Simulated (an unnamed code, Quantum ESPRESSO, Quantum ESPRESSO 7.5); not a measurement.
## Ballistic transmission: BN in line between two Nb chains

Aim: the zero-bias transmission with pwcond for this junction: BN in line between two Nb chains.

Method: plane-wave DFT, PBEsol, GBRV ultrasoft pseudopotentials (cross-check by the unnamed code with PAW datasets), in Quantum ESPRESSO 7.5.

### Step 1. The starting structure

The cell holds 16 atoms: 14 Nb, 1 B and 1 N. Its edges and angles: a = 7.500 Å, b = 7.500 Å, c = 35.446 Å, α = 90.0°, β = 90.0°, γ = 90.0°. Regions: left lead, 7 atoms (7 Nb); channel, 2 atoms (1 B and 1 N); right lead, 7 atoms (7 Nb). Vacuum lies along a and b. The structure is stacked along c, and the current runs across the ab planes.

### Step 2. Self-consistent run

One periodic cell holds a stretch of lead, the junction and more lead; the atoms stay as built.

scf.in reads:

```
&control
  prefix = 'scf'
  outdir = './out'
  pseudo_dir = './pseudo'
  calculation = 'scf'
  tprnfor = .true.
/
&system
  ibrav = 0
  nat = 16
  ntyp = 3
  ecutwfc = 34
  ecutrho = 170
  occupations = 'smearing'
  smearing = 'mv'
  degauss = 0.01
/
&electrons
  conv_thr = 1e-07
  mixing_beta = 0.25
  electron_maxstep = 120
  mixing_mode = 'local-TF'
/
ATOMIC_SPECIES
  Nb  92.9064  nb_pbesol_v1.uspp.F.UPF
  B   10.8100  b_pbesol_v1.4.uspp.F.UPF
  N   14.0070  n_pbesol_v1.2.uspp.F.UPF
CELL_PARAMETERS angstrom
  7.50000000000000 0.00000000000000 0.00000000000000
  0.00000000000000 7.50000000000000 0.00000000000000
  0.00000000000000 0.00000000000000 35.44580000000000
ATOMIC_POSITIONS crystal
  Nb  0.500000000000 0.500000000000 0.000000000000
  Nb  0.500000000000 0.500000000000 0.066298404889
  Nb  0.500000000000 0.500000000000 0.132596809777
  Nb  0.500000000000 0.500000000000 0.198895214666
  Nb  0.500000000000 0.500000000000 0.265193619554
  Nb  0.500000000000 0.500000000000 0.331492024443
  Nb  0.500000000000 0.500000000000 0.397790429332
  B   0.500000000000 0.500000000000 0.451686800693
  N   0.500000000000 0.500000000000 0.487798272292
  Nb  0.500000000000 0.500000000000 0.535911165780
  Nb  0.500000000000 0.500000000000 0.602209570668
  Nb  0.500000000000 0.500000000000 0.668507975557
  Nb  0.500000000000 0.500000000000 0.734806380446
  Nb  0.500000000000 0.500000000000 0.801104785334
  Nb  0.500000000000 0.500000000000 0.867403190223
  Nb  0.500000000000 0.500000000000 0.933701595111
K_POINTS automatic
  1 1 3 0 0 0
```

Run with:

```bash
$ OMP_NUM_THREADS=1 mpirun -n 4 pw.x -nk 1 -in scf.in > scf.out
```

What it wrote:

```text
Program PWSCF v.7.5 starts
[citation notice left out]

     Parallel version (MPI & OpenMP), running on       4 processor cores
     Number of MPI processes:                 4
     Threads/MPI process:                     1

     MPI processes distributed on     1 nodes
[...]
Current dimensions of program PWSCF are:
     Max number of different atomic species (ntypx) = 10
     Max number of k-points (npk) =  40000
     Max angular momentum in pseudopotentials (lmaxx) =  4
     Message from routine setup:
     using ibrav=0 with symmetry is DISCOURAGED, use correct ibrav instead

     R & G space division:  proc/nbgrp/npool/nimage =       4
     Subspace diagonalization in iterative solution of the eigenvalue problem:
     a serial algorithm will be used

     Parallelization info
     --------------------
     sticks:   dense  smooth     PW     G-vecs:    dense   smooth      PW
     Min         677     544    138               125923    90086   11448
     Max         678     545    139               125948    90101   11459
     Sum        2709    2177    553               503721   360369   45813

     Using Slab Decomposition

     bravais-lattice index     =            0
     lattice parameter (alat)  =      14.1729  a.u.
     unit-cell volume          =   13455.0065 (a.u.)^3
     number of atoms/cell      =           16
     number of atomic types    =            3
     number of electrons       =       190.00
     number of Kohn-Sham states=          114
     kinetic-energy cutoff     =      34.0000  Ry
     charge density cutoff     =     170.0000  Ry
     scf convergence threshold =      1.0E-07
     mixing beta               =       0.2500
     number of iterations used =            8  local-TF  mixing
     Exchange-correlation= SLA  PW   PSX  PSC
                           (   1   4  10   8   0   0   0)

     celldm(1)=  14.172946  celldm(2)=   0.000000  celldm(3)=   0.000000
     celldm(4)=   0.000000  celldm(5)=   0.000000  celldm(6)=   0.000000

     crystal axes: (cart. coord. in units of alat)
               a(1) = (   1.000000   0.000000   0.000000 )
               a(2) = (   0.000000   1.000000   0.000000 )
               a(3) = (   0.000000   0.000000   4.726107 )

     reciprocal axes: (cart. coord. in units 2 pi/alat)
               b(1) = (  1.000000  0.000000  0.000000 )
               b(2) = (  0.000000  1.000000  0.000000 )
               b(3) = (  0.000000  0.000000  0.211591 )

     PseudoPot. # 1 for Nb read from file:
     ./pseudo/nb_pbesol_v1.uspp.F.UPF
     Pseudo is Ultrasoft + core correction, Zval = 13.0
     Generated by new atomic code, or converted to UPF format
     Using radial grid of  887 points,  6 beta functions with:
                l(1) =   0
                l(2) =   0
                l(3) =   1
                l(4) =   1
                l(5) =   2
                l(6) =   2
     Q(r) pseudized with  6 coefficients,  rinner =    1.000   1.000   1.000
                                                       1.000   1.000

     PseudoPot. # 2 for B  read from file:
     ./pseudo/b_pbesol_v1.4.uspp.F.UPF
     Pseudo is Ultrasoft + core correction, Zval =  3.0
     Generated by new atomic code, or converted to UPF format
     Using radial grid of  781 points,  4 beta functions with:
                l(1) =   0
                l(2) =   0
                l(3) =   1
                l(4) =   1
     Q(r) pseudized with  8 coefficients,  rinner =    1.100   1.100   1.100

     PseudoPot. # 3 for N  read from file:
     ./pseudo/n_pbesol_v1.2.uspp.F.UPF
     Pseudo is Ultrasoft + core correction, Zval =  5.0
     Generated by new atomic code, or converted to UPF format
     Using radial grid of  729 points,  4 beta functions with:
                l(1) =   0
                l(2) =   0
                l(3) =   1
                l(4) =   1
     Q(r) pseudized with  8 coefficients,  rinner =    0.900   0.900   0.900

     atomic species   valence    mass     pseudopotential
     Nb               13.00    92.90640     Nb( 1.00)
     B                 3.00    10.81000     B ( 1.00)
     N                 5.00    14.00700     N ( 1.00)

      8 Sym. Ops. (no inversion) found

   Cartesian axes

     site n.     atom                  positions (alat units)
         1        Nb     tau(   1) = (   0.5000000   0.5000000   0.0000000  )
         2        Nb     tau(   2) = (   0.5000000   0.5000000   0.3133333  )
         3        Nb     tau(   3) = (   0.5000000   0.5000000   0.6266667  )
         4        Nb     tau(   4) = (   0.5000000   0.5000000   0.9400000  )
         5        Nb     tau(   5) = (   0.5000000   0.5000000   1.2533333  )
         6        Nb     tau(   6) = (   0.5000000   0.5000000   1.5666667  )
         7        Nb     tau(   7) = (   0.5000000   0.5000000   1.8800000  )
         8        B      tau(   8) = (   0.5000000   0.5000000   2.1347200  )
         9        N      tau(   9) = (   0.5000000   0.5000000   2.3053867  )
        10        Nb     tau(  10) = (   0.5000000   0.5000000   2.5327733  )
        11        Nb     tau(  11) = (   0.5000000   0.5000000   2.8461067  )
        12        Nb     tau(  12) = (   0.5000000   0.5000000   3.1594400  )
        13        Nb     tau(  13) = (   0.5000000   0.5000000   3.4727733  )
        14        Nb     tau(  14) = (   0.5000000   0.5000000   3.7861067  )
        15        Nb     tau(  15) = (   0.5000000   0.5000000   4.0994400  )
        16        Nb     tau(  16) = (   0.5000000   0.5000000   4.4127733  )

     number of k points=     2  Marzari-Vanderbilt smearing, width (Ry)=  0.0100
                       cart. coord. in units 2pi/alat
        k(    1) = (   0.0000000   0.0000000   0.0000000), wk =   0.6666667
        k(    2) = (   0.0000000   0.0000000   0.0705302), wk =   1.3333333

     Dense  grid:   503721 G-vectors     FFT dimensions: (  60,  60, 288)

     Smooth grid:   360369 G-vectors     FFT dimensions: (  54,  54, 250)

     Estimated max dynamical RAM per process >     620.79 MB

     Estimated total dynamical RAM >       2.42 GB

     Check: negative core charge=   -0.000002

     Initial potential from superposition of free atoms

     starting charge     189.9649, renormalised to     190.0000

     negative rho (up, down):  1.209E-02 0.000E+00
     Starting wfcs are  190 randomized atomic wfcs

     total cpu time spent up to now is        4.6 secs

     per-process dynamical memory:   164.8 Mb

     Self-consistent Calculation

     iteration #  1     ecut=    34.00 Ry     beta= 0.25
     Davidson diagonalization with overlap
[...]
negative rho (up, down):  1.985E-03 0.000E+00

[...]
total energy              =   -1672.38938362 Ry
     estimated scf accuracy    <       0.10442928 Ry

     iteration # 11     ecut=    34.00 Ry     beta= 0.25
[...]
negative rho (up, down):  2.642E-03 0.000E+00

[...]
total energy              =   -1672.38988925 Ry
     estimated scf accuracy    <       0.02560053 Ry

     iteration # 12     ecut=    34.00 Ry     beta= 0.25
[...]
negative rho (up, down):  2.643E-03 0.000E+00

[...]
total energy              =   -1672.39156161 Ry
     estimated scf accuracy    <       0.00852316 Ry

     iteration # 13     ecut=    34.00 Ry     beta= 0.25
[...]
negative rho (up, down):  3.044E-03 0.000E+00

[...]
total energy              =   -1672.39141004 Ry
     estimated scf accuracy    <       0.00957093 Ry

     iteration # 14     ecut=    34.00 Ry     beta= 0.25
[...]
negative rho (up, down):  3.841E-03 0.000E+00

[...]
total energy              =   -1672.39151699 Ry
     estimated scf accuracy    <       0.00695786 Ry

[...]
iteration # 32     ecut=    34.00 Ry     beta= 0.25
[...]
negative rho (up, down):  9.690E-03 0.000E+00

[...]
total energy              =   -1672.39146764 Ry
     estimated scf accuracy    <       0.00001186 Ry

     iteration # 33     ecut=    34.00 Ry     beta= 0.25
[...]
negative rho (up, down):  9.825E-03 0.000E+00

[...]
total energy              =   -1672.39146955 Ry
     estimated scf accuracy    <       0.00001059 Ry

     iteration # 34     ecut=    34.00 Ry     beta= 0.25
[...]
negative rho (up, down):  9.855E-03 0.000E+00

[...]
total energy              =   -1672.39146950 Ry
     estimated scf accuracy    <       0.00000308 Ry

     iteration # 35     ecut=    34.00 Ry     beta= 0.25
[...]
negative rho (up, down):  9.912E-03 0.000E+00

[...]
total energy              =   -1672.39147023 Ry
     estimated scf accuracy    <       0.00000405 Ry

     iteration # 36     ecut=    34.00 Ry     beta= 0.25
[...]
negative rho (up, down):  9.975E-03 0.000E+00

[...]
total energy              =   -1672.39147022 Ry
     estimated scf accuracy    <       0.00000239 Ry

     iteration # 37     ecut=    34.00 Ry     beta= 0.25
[...]
negative rho (up, down):  1.001E-02 0.000E+00

[...]
total energy              =   -1672.39147007 Ry
     estimated scf accuracy    <       0.00000176 Ry

     iteration # 38     ecut=    34.00 Ry     beta= 0.25
[...]
negative rho (up, down):  1.005E-02 0.000E+00

[...]
total energy              =   -1672.39147028 Ry
     estimated scf accuracy    <       0.00000024 Ry

     iteration # 39     ecut=    34.00 Ry     beta= 0.25
[...]
negative rho (up, down):  1.005E-02 0.000E+00

[...]
End of self-consistent calculation

          k = 0.0000 0.0000 0.0000 ( 45125 PWs)   bands (ev):

   -56.6452 -56.3512 -56.3249 -56.2864 -56.2380 -56.1545 -56.0671 -55.9767
   -55.9049 -55.8200 -55.7277 -55.6627 -55.6241 -55.6069 -34.0859 -33.9962
   -33.8370 -33.6068 -33.3121 -32.9418 -32.7111 -32.7111 -32.5289 -32.4723
   -32.4723 -32.4504 -32.4504 -32.4250 -32.4250 -32.3793 -32.3793 -32.3073
   -32.3073 -32.2369 -32.2369 -32.1723 -32.1723 -32.1096 -32.1096 -32.0810
   -32.0428 -32.0428 -31.9696 -31.9696 -31.9180 -31.9180 -31.8894 -31.8894
   -31.8758 -31.8758 -31.6652 -31.2445 -30.8380 -30.4961 -30.2370 -30.0755
   -16.8323  -8.1328  -5.8413  -5.8413  -5.1890  -4.2831  -3.8792  -3.7513
    -3.7513  -3.6302  -3.6302  -3.3257  -3.3257  -3.1313  -3.1302  -3.1302
    -2.6917  -2.6049  -2.5582  -2.5582  -2.4716  -2.3938  -2.3356  -2.3356
    -2.2710  -2.0391  -1.7465  -1.6660  -1.6200  -1.6058  -1.5610  -1.5127
    -1.5103  -1.5103  -1.4689  -1.4092  -1.3918  -1.3508  -1.3332  -1.3332
    -1.2895  -1.2611  -1.2225  -1.0680  -1.0347  -0.9995  -0.8519  -0.8209
    -0.6075  -0.5936  -0.5819  -0.4211  -0.4211  -0.3898  -0.3601  -0.3378
    -0.2564  -0.2564

          k = 0.0000 0.0000 0.0705 ( 45068 PWs)   bands (ev):

   -56.6452 -56.3512 -56.3249 -56.2864 -56.2380 -56.1545 -56.0671 -55.9767
   -55.9049 -55.8200 -55.7277 -55.6627 -55.6241 -55.6069 -34.0859 -33.9963
   -33.8370 -33.6069 -33.3120 -32.9419 -32.7111 -32.7111 -32.5288 -32.4723
   -32.4723 -32.4504 -32.4504 -32.4250 -32.4250 -32.3793 -32.3793 -32.3073
   -32.3073 -32.2369 -32.2369 -32.1723 -32.1723 -32.1096 -32.1096 -32.0812
   -32.0428 -32.0428 -31.9696 -31.9696 -31.9180 -31.9180 -31.8894 -31.8894
   -31.8758 -31.8758 -31.6651 -31.2447 -30.8379 -30.4961 -30.2370 -30.0755
   -16.8323  -8.1327  -5.8413  -5.8413  -5.1883  -4.2992  -3.8349  -3.7595
    -3.7595  -3.6006  -3.6006  -3.3959  -3.3959  -3.2039  -3.0221  -3.0221
    -2.7175  -2.7175  -2.6916  -2.6047  -2.4654  -2.3038  -2.2738  -2.1467
    -2.1467  -2.0341  -1.7566  -1.7533  -1.7533  -1.6658  -1.6198  -1.6068
    -1.5619  -1.5101  -1.4668  -1.4499  -1.3964  -1.3545  -1.3511  -1.2556
    -1.2181  -1.0733  -1.0731  -1.0731  -1.0390  -1.0084  -0.8466  -0.8166
    -0.6758  -0.6758  -0.6128  -0.5860  -0.5632  -0.3552  -0.3339  -0.2872
    -0.1028  -0.0853

     the Fermi energy is    -1.3071 ev

!    total energy              =   -1672.39147023 Ry
     estimated scf accuracy    <       0.00000009 Ry
     smearing contrib. (-TS)   =       0.00288869 Ry
     internal energy E=F+TS    =   -1672.39435891 Ry

     The total energy is F=E-TS. E is the sum of the following terms:
     one-electron contribution =   -2227.86368854 Ry
     hartree contribution      =    1081.33712982 Ry
     xc contribution           =    -261.75604782 Ry
     ewald contribution        =    -264.11175237 Ry

     convergence has been achieved in  39 iterations

     negative rho (up, down):  1.005E-02 0.000E+00

     Forces acting on atoms (cartesian axes, Ry/au):

     atom    1 type  1   force =     0.00000000    0.00000000   -0.00693590
     atom    2 type  1   force =     0.00000000    0.00000000    0.01188546
     atom    3 type  1   force =     0.00000000    0.00000000   -0.02332693
     atom    4 type  1   force =     0.00000000    0.00000000    0.03675248
     atom    5 type  1   force =     0.00000000    0.00000000   -0.04983939
     atom    6 type  1   force =     0.00000000    0.00000000    0.09089425
     atom    7 type  1   force =     0.00000000    0.00000000   -0.26441802
     atom    8 type  2   force =     0.00000000    0.00000000    0.02072413
     atom    9 type  3   force =     0.00000000    0.00000000   -0.11715525
     atom   10 type  1   force =     0.00000000    0.00000000    0.32208574
     atom   11 type  1   force =     0.00000000    0.00000000   -0.03648824
     atom   12 type  1   force =     0.00000000    0.00000000    0.02747693
     atom   13 type  1   force =     0.00000000    0.00000000   -0.02628928
     atom   14 type  1   force =     0.00000000    0.00000000    0.01994740
     atom   15 type  1   force =     0.00000000    0.00000000   -0.01204661
     atom   16 type  1   force =     0.00000000    0.00000000    0.00673322

     Total force =     0.451671     Total SCF correction =     0.000756

[...]
=------------------------------------------------------------------------------=
   JOB DONE.
=------------------------------------------------------------------------------=
```

Wall time 5.1 min (4 MPI ranks of Arm Neoverse V2, shared host); peak memory 2.4 GiB.

This step gave:

* free energy: -22754.0451 eV
* Fermi energy: -1.307 eV

The program's own clock; routines nest. Time by routine:

```csv
routine,wall time (s),calls
PWSCF,307.6,1
electrons,300.9,1
c_bands,201.8,39
cegterg,197.8,78
h_psi,121,331
fftw,93.89,47510
vloc_psi,81.76,331
sum_band,51.38,39
calbec,28.6,417
mix_rho,23.42,39
newd,21.22,40
h_psi:calbec,19.11,331
add_vuspsi,18.93,331
s_psi,18.89,331
```

The run needed 39 iterations to bring the estimated error under 1e-07 Ry; the largest force on any atom, held or free, is 8.28 eV/Å.

[end of part 1 of 4]

[Logs are printed without paths, hosts, clocks, repeated set-up lines and the standing remarks that a program may print on its own settings, such as how far it seeks lower states.]

[Hosts, paths, dates, database ids (printed as entryN), source tags and the programs' standing remarks are cut or masked in the printed files.]

[Maps of the electrostatic potential energy from the unnamed code leave out the sawtooth potential of an applied field or a dipole correction, so their vacuum need not be flat; planar profiles and work functions include it.]
